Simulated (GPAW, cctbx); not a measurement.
## Reading charge transfer from structure factors

V2CdP2, I4/mmm (no. 139), a = 4.0488 Å, b = 4.0488 Å, c = 9.5249 Å, α = 90.00°, β = 90.00°, γ = 90.00°.

```csv
atom,mult.,x,y,z
Cd1,2,0,0,0
V1,4,0,1/2,1/4
P1,4,1/2,1/2,0.1189
```

The cell comes from substitution in a known structure type and wasn't matched to any measured phase.

Absolute values of the static structure factors of the conventional cell from DFT (PBE, GPAW) against free spherical atoms, in electrons:

```
hkl  d (Å)  free atoms  crystal
002  4.762       11.85    10.50
101  3.726       50.21    49.62
110  2.863       53.64    53.62
103  2.498      103.46   103.71
112  2.454      147.74   147.49
004  2.381      103.03   102.55
200  2.024      171.81   171.13
202  1.863       13.13    13.74
114  1.831       25.13    24.58
211  1.779       42.42    42.62
```

**Question.** Which way does charge move, and which reflections show it best?

Project each element's phase sum on the total phase. At low angle |F| should rise if density moves to atoms that scatter in phase and fall if it moves to atoms that scatter against it.

| hkl | Cd in phase | V in phase | P in phase | change (e) | (%) |
| --- | --- | --- | --- | --- | --- |
| 002 | +2.0 | -4.0 | +0.3 | -1.35 | -11.4 |
| 101 | +2.0 | 0.0 | -2.9 | -0.59 | -1.2 |
| 110 | +2.0 | -4.0 | +4.0 | -0.02 | 0.0 |
| 103 | +2.0 | 0.0 | +2.5 | +0.26 | +0.2 |
| 112 | +2.0 | +4.0 | +0.3 | -0.24 | -0.2 |
| 004 | +2.0 | +4.0 | -4.0 | -0.48 | -0.5 |
| 200 | +2.0 | +4.0 | +4.0 | -0.68 | -0.4 |
| 202 | +2.0 | -4.0 | +0.3 | +0.62 | +4.7 |

Low-angle reflections that set elements apart and change by more than 0.05 e: 002, 101, 103, 112, 004 and 202. The real-space density gives Voronoi charges Cd +0.45, V -0.06, P -0.16 e. The signs that these charges predict hold for 002, 101, 112 and 004 and fail for 103 and 202, so the simple rule can't give the direction here. The reflections see the density near the nuclei and the atoms' change of size and shape; Voronoi cells count what crosses the midplanes.

Wall times of the underlying runs (V2CdP2), on shared hosts:

| program | run | level | atoms | k-mesh | cutoff | hardware | wall time |
| --- | --- | --- | --- | --- | --- | --- | --- |
| GPAW | relaxation | PBE, spin-polarised | 5 | 6×6×6 | 570 eV | 4 MPI ranks of Arm Neoverse V2 | 12 min |
| GPAW | SCF and density | PBE, spin-polarised | 5 | 6×6×6 | 450 eV | 4 MPI ranks of Arm Neoverse V2 | 49 s |
| cctbx | structure factors | – | – | – | – | 1 thread of Arm Neoverse V2 | 0.27 s |

Each time is that of one step. Some steps read the files of earlier runs, which need not all be listed here.

[Outputs are excerpts: Python notices, other lines and further rows are left out; steps that failed or that the build refused (PBEsol, TPSS) are not shown.]

[Logs are printed without paths, hosts, clocks, repeated set-up lines and the standing remarks that a program may print on its own settings, such as how far it seeks lower states.]
